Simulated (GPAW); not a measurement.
# Core-hole calculation of the Ge K edge in diamond-type (Si)₁₋ₓ(Ge)ₓ at x = 1

Aim: the Ge K edge in diamond-type (Si)₁₋ₓ(Ge)ₓ at x = 1, one member of a composition series.

Program: GPAW 26.7.0. Level of theory: X-ray absorption from dipole matrix elements to empty bands, plane-wave PAW LDA. Results are calculated unless marked as measured.

**1. Starting point**

Symmetry: Fd-3m, No. 227, cubic system. Conventional cell: a = 5.658 Å, b = 5.658 Å, c = 5.658 Å, α = 90.00°, β = 90.00°, γ = 90.00°. Ge has 4 Ge at 2.45 Å nearest. 16-atom diamond-type cell, 16 of 16 Si sites taken by Ge at random, lattice constants typed for the ends and interpolated (Vegard).

As a file:

```xyz
16
Lattice="0.0000 5.6580 5.6580 5.6580 0.0000 5.6580 5.6580 5.6580 0.0000" Properties=species:S:1:pos:R:3 pbc="T T T"
Ge    0.0000    0.0000    0.0000
Ge    1.4145    1.4145    1.4145
Ge    2.8290    2.8290    0.0000
Ge    4.2435    4.2435    1.4145
Ge    2.8290    0.0000    2.8290
Ge    4.2435    1.4145    4.2435
Ge    5.6580    2.8290    2.8290
Ge    7.0725    4.2435    4.2435
Ge    0.0000    2.8290    2.8290
Ge    1.4145    4.2435    4.2435
Ge    2.8290    5.6580    2.8290
Ge    4.2435    7.0725    4.2435
Ge    2.8290    2.8290    5.6580
Ge    4.2435    4.2435    7.0725
Ge    5.6580    5.6580    5.6580
Ge    7.0725    7.0725    7.0725
```

**2. Ground state of the crystal**

The ground state comes first: it tells whether the system has a gap, which decides how the excited electron is treated.

scf.py reads:

```python
import numpy as np
from ase import Atoms
from ase.parallel import parprint, paropen
from gpaw import GPAW, PW, FermiDirac, Mixer, MixerDif, setup_paths
from gpaw.test import gen
setup_paths.insert(0, '.')
gen('Ge', name='nch1s', xcname='LDA', corehole=(1, 0, 0), write_xml=True)
from gpaw.mpi import world
world.barrier()

atoms = Atoms('Ge16',
    cell=[[0, 5.658, 5.658],
     [5.658, 0, 5.658],
     [5.658, 5.658, 0]],
    scaled_positions=[[0, 0, 0],
     [0.125, 0.125, 0.125],
     [0, 0, 0.5],
     [0.125, 0.125, 0.625],
     [0, 0.5, 0],
     [0.125, 0.625, 0.125],
     [0, 0.5, 0.5],
     [0.125, 0.625, 0.625],
     [0.5, 0, 0],
     [0.625, 0.125, 0.125],
     [0.5, 0, 0.5],
     [0.625, 0.125, 0.625],
     [0.5, 0.5, 0],
     [0.625, 0.625, 0.125],
     [0.5, 0.5, 0.5],
     [0.625, 0.625, 0.625]],
    pbc=True)
atoms.calc = calc = GPAW(legacy_gpaw=True, mode=PW(400, force_complex_dtype=True), xc='LDA', setups={0: 'nch1s'},
    kpts={'size': (4, 4, 4), 'gamma': True}, occupations=FermiDirac(0.05),
    charge=0, mixer=Mixer(0.1, 5, 50), maxiter=150,
    convergence={'density': 0.0001, 'eigenstates': 1e-6}, txt='scf.txt')
energy = atoms.get_potential_energy() + calc.get_reference_energy()
ef = calc.get_fermi_level()
out = dict(energy=energy, fermi=ef, forces=atoms.get_forces().tolist())
parprint(f'all-electron energy {energy:.4f} eV, Fermi level {ef:.4f} eV')
ev = np.array([[calc.get_eigenvalues(k, s) for k in range(len(calc.get_ibz_k_points()))] for s in range(calc.get_number_of_spins())])
out['homo'], out['lumo'], out['counts'] = ev[ev < ef].max(), ev[ev > ef].min(), sorted(set((ev < ef).sum((0, 2)).tolist()))
out['filled'] = (ev[:, 0] < ef).sum(1).tolist()
import json
with paropen('out.json', 'w') as f:
    json.dump(out, f)
```

The run is started by

```console
OMP_NUM_THREADS=1 mpirun -n 4 gpaw python scf.py
```

Numbers of over 12 decimals in the logs are rounded to 6 here.

Log:

```text
Input parameters:
  convergence: {density: 0.0001,
                eigenstates: 1e-06}
  kpts: {gamma: True,
         size: (4, 4, 4)}
  maxiter: 150
  mixer: {backend: pulay,
          beta: 0.1,
          method: separate,
          nmaxold: 5,
          weight: 50}
  mode: {ecut: 400.0,
         force_complex_dtype: True,
         name: pw}
  occupations: {fixmagmom: False,
                name: fermi-dirac,
                width: 0.05}
  setups: {0: nch1s}

Initialize ...

[... PAW data sets ...]

Reference energy: -912285.083431  # eV

Spin-paired calculation

[... convergence settings ...]
Symmetries present (total): 24
  [... symmetry matrices ...]

64 k-points: 4 x 4 x 4 Monkhorst-Pack grid + [1/8,1/8,1/8]
8 k-points in the irreducible part of the Brillouin zone
       k-points in crystal coordinates                weights
   0:     0.00000000    0.00000000    0.00000000          1/64
   1:     0.25000000    0.25000000    0.00000000          6/64
   2:     0.25000000    0.25000000    0.25000000          8/64
   3:     0.50000000    0.25000000   -0.25000000          6/64
   4:     0.50000000    0.25000000    0.25000000         12/64
   5:     0.50000000    0.50000000    0.00000000          3/64
   6:     0.50000000    0.50000000    0.25000000         24/64
   7:     0.50000000    0.50000000    0.50000000          4/64

Wave functions: Plane wave expansion
  Cutoff energy: 400.000 eV
  Number of coefficients (min, max): 6526, 6620
  Pulay-stress correction: 0.000000 eV/Ang^3 (de/decut=0.000000)
  Using FFTW library
  Wavefunction extrapolation:
    Improved wavefunction reuse through dual PAW basis

Occupation numbers: Fermi-Dirac:
  width: 0.0500  # eV

Eigensolver
   Davidson(niter=2)

Densities:
  Coarse grid: 40*40*40 grid
  Fine grid: 80*80*80 grid
  Total Charge: 0.000000

Density mixing:
  Method: separate
  Backend: pulay
  Linear mixing parameter: 0.1
  old densities: 5
  Width of damping distribution: 1.1
  Damping of long wavelength oscillations: 50

[... Hamiltonian set-up ...]
Number of atoms: 16
Number of atomic orbitals: 64
Number of bands in calculation: 43
Number of valence electrons: 64
Bands to converge: occupied

... initialized

Initializing position-dependent things.

Density initialized from atomic densities
Creating initial wave functions:
  43 bands from LCAO basis set

                             Ge

                    Ge   Ge
                      Ge
                Ge
             Ge            Ge
                  Ge
                  Ge
         Ge            Ge
                    Ge
              Ge
           Ge   Ge

       Ge

Atomic positions and initial magnetic moments

Positions:
   0 Ge     0.000000    0.000000    0.000000    ( 0.0000,  0.0000,  0.0000)
   1 Ge     1.414500    1.414500    1.414500    ( 0.0000,  0.0000,  0.0000)
   2 Ge     2.829000    2.829000    0.000000    ( 0.0000,  0.0000,  0.0000)
   3 Ge     4.243500    4.243500    1.414500    ( 0.0000,  0.0000,  0.0000)
   4 Ge     2.829000    0.000000    2.829000    ( 0.0000,  0.0000,  0.0000)
   5 Ge     4.243500    1.414500    4.243500    ( 0.0000,  0.0000,  0.0000)
   6 Ge     5.658000    2.829000    2.829000    ( 0.0000,  0.0000,  0.0000)
[...]
13 Ge     4.243500    4.243500    7.072500    ( 0.0000,  0.0000,  0.0000)
  14 Ge     5.658000    5.658000    5.658000    ( 0.0000,  0.0000,  0.0000)
  15 Ge     7.072500    7.072500    7.072500    ( 0.0000,  0.0000,  0.0000)

Unit cell:
           periodic     x           y           z      points  spacing
  1. axis:    yes    0.000000    5.658000    5.658000    40     0.1633
  2. axis:    yes    5.658000    0.000000    5.658000    40     0.1633
  3. axis:    yes    5.658000    5.658000    0.000000    40     0.1633

  Lengths:   8.001620   8.001620   8.001620
  Angles:   60.000000  60.000000  60.000000

Effective grid spacing dv^(1/3) = 0.1782

iter:   1   -83.784680
iter:   2   -83.638331   -2.36  -0.90
iter:   3   -83.244058   -1.78  -0.93
iter:   4   -83.130328   -3.24  -1.30
iter:   5   -83.128907   -4.00  -1.45
iter:   6   -82.979776   -2.82  -1.45
iter:   7   -82.979929   -4.53  -3.18
iter:   8   -82.979962c  -5.68  -3.28
iter:   9   -82.979985c  -5.87  -3.27
iter:  10   -82.979977c  -7.06c -3.37
iter:  11   -82.979960c  -7.22c -3.43
iter:  12   -82.979953c  -7.20c -3.75
iter:  13   -82.979954c  -8.29c -4.41c

Converged after 13 iterations.

Dipole moment: (-25.625228, -25.625228, -25.625228) |e|*Ang

Energy contributions relative to reference atoms: (reference = -912285.083431)

Kinetic:       +208.548908
Potential:     -187.899600
External:        +0.000000
XC:            -103.642367
Entropy (-ST):   -0.007880
Local:           +0.017046
SIC:             +0.000000
--------------------------
Free energy:    -82.983894
Extrapolated:   -82.979954

Showing only first 2 kpts
 Kpt  Band  Eigenvalues  Occupancy
  0    30      5.66882    0.88176
  0    31      5.66882    0.88176
  0    32      5.66882    0.88176
  0    33      5.73606    0.34093

  1    30      4.79116    2.00000
  1    31      4.79116    2.00000
  1    32      6.15673    0.00009
  1    33      7.00269    0.00000

Fermi level: 5.65694

No gap
No difference between direct/indirect transitions

Forces in eV/Ang:
  0 Ge   -0.00000    0.00000    0.00000
  1 Ge   -0.00010   -0.00010   -0.00010
  2 Ge   -0.00000   -0.00000   -0.00009
  3 Ge    0.00010    0.00010   -0.00010
  4 Ge    0.00000   -0.00009    0.00000
  5 Ge    0.00010   -0.00010    0.00010
  6 Ge    0.00009   -0.00000    0.00000
[...]
13 Ge    0.00006    0.00006   -0.00006
 14 Ge    0.00000   -0.00000    0.00000
 15 Ge   -0.00006   -0.00006   -0.00006
Scalar-relativistic atomic LDA calculation for Ge (Germanium, Z=32)
Core hole in 1s state (1s occupation: 2.0)
600 radial gridpoints.
|------------------------------------------------|
|------------------------------------------------|
[... the atom generator's iteration count ...]

Energy contributions:
-------------------------
Kinetic:    +2131.696277
XC:           -76.507741
Potential:  -4150.554705
-------------------------
Total:      -2095.366170

state      eigenvalue         ekin         rmax
-----------------------------------------------
1s^2.0 :  -401.842866   515.090131        0.031
2s^2.0 :   -50.305902    98.964053        0.176
2p^6.0 :   -44.029760    96.564637        0.141
3s^2.0 :    -6.161413    22.614711        0.543
3p^6.0 :    -4.240727    20.252387        0.543
3d^10.0:    -1.086330    14.971427        0.502
4s^2.0 :    -0.438785     2.517022        1.731
4p^2.0 :    -0.148734     1.354017        2.197
-----------------------------------------------
(units: Bohr and Hartree)

Generating PAW setup
Kinetic energy of the core from tauc = 2147.271331
Cutoffs:
rc(s)=1.900
rc(p)=1.900
rc(d)=1.900
rc(vbar)=1.710
rc(comp)=1.900
rc(nct)=1.900

Kinetic energy of the core states: 2123.954199
Charge: 0.0
Core electrons: 28.0
Valence electrons: 4.0
Pseudo-core charge: 2.362372
Shape function alpha=2.770
Pseudo-electron charge 6.607509
state    eigenvalue         norm
--------------------------------
4s(2) :    -0.438785     1.111852
*s    :     0.561215
4p(2) :    -0.148734     1.010717
*p    :     0.851266
*d    :     0.000000
--------------------------------

Diagonalizing with gridspacing h=0.050

state   all-electron     PAW
-------------------------------
4s:      -0.438785    -0.439067
4p:      -0.148734    -0.148919
*d:                    0.033272
*f:                    0.068661
-------------------------------
all-electron energy -912368.0634 eV, Fermi level 5.6569 eV
```

Run time: 11 s. Hardware: 4 MPI ranks of AMD EPYC 9R45, shared host; peak memory 0.31 GiB; 45 s of CPU time.

The mesh shows no gap, so the system is treated as a metal and the core electron is put at the Fermi level (neutral cell).

**3. Reference energy of the cell**

The photon energy needs a difference of total energies, so the cell and mesh of the coming hole run are first run without a hole.

Edit scf.py of step 2 so:

```diff
@@ -32,3 +32,3 @@
 atoms.calc = calc = GPAW(legacy_gpaw=True, mode=PW(400, force_complex_dtype=True), xc='LDA', setups={0: 'nch1s'},
-    kpts={'size': (4, 4, 4), 'gamma': True}, occupations=FermiDirac(0.05),
+    kpts={'size': (3, 3, 3), 'gamma': True}, occupations=FermiDirac(0.1),
     charge=0, mixer=Mixer(0.1, 5, 50), maxiter=150,
```

Log:

```text
Input parameters:
  convergence: {density: 0.0001,
                eigenstates: 1e-06}
  kpts: {gamma: True,
         size: (3, 3, 3)}
  maxiter: 150
  mixer: {backend: pulay,
          beta: 0.1,
          method: separate,
          nmaxold: 5,
          weight: 50}
  mode: {ecut: 400.0,
         force_complex_dtype: True,
         name: pw}
  occupations: {fixmagmom: False,
                name: fermi-dirac,
[...]
4s(2) :    -0.438785     1.111852
*s    :     0.561215
4p(2) :    -0.148734     1.010717
*p    :     0.851266
*d    :     0.000000
--------------------------------

Diagonalizing with gridspacing h=0.050

state   all-electron     PAW
-------------------------------
4s:      -0.438785    -0.439067
4p:      -0.148734    -0.148919
*d:                    0.033272
*f:                    0.068661
-------------------------------
all-electron energy -912367.7774 eV, Fermi level 5.6308 eV
[key lines of the parts left out:]
Converged after 13 iterations.
Dipole moment: (-25.589115, -25.589115, -25.589115) |e|*Ang
Free energy:    -82.720140
Fermi level: 5.63082
```

Wall time 8.4 s (4 MPI ranks); peak memory 0.3 GiB; 33 s of CPU time.

Reference energy: -912367.777 eV with the cores included.

[end of part 1 of 2]

[Banner, clock and machine lines of the logs are left out without a mark of their own.]

[Logs are printed without paths, hosts, clocks, repeated set-up lines and the standing remarks that a program may print on its own settings, such as how far it seeks lower states.]

[Hosts, paths, dates, database ids (printed as entryN), source tags and the programs' standing remarks are cut or masked in the printed files.]

[Lists of maxima count a maximum above −3 eV only where it reaches 4 % of the highest in the window and stands out from its surroundings by 2 % of it (1.5 % where it reaches 55 %); shoulders and weaker maxima are passed over, and of the rest the first, up to two pre-edge ones and the few strongest are named.]
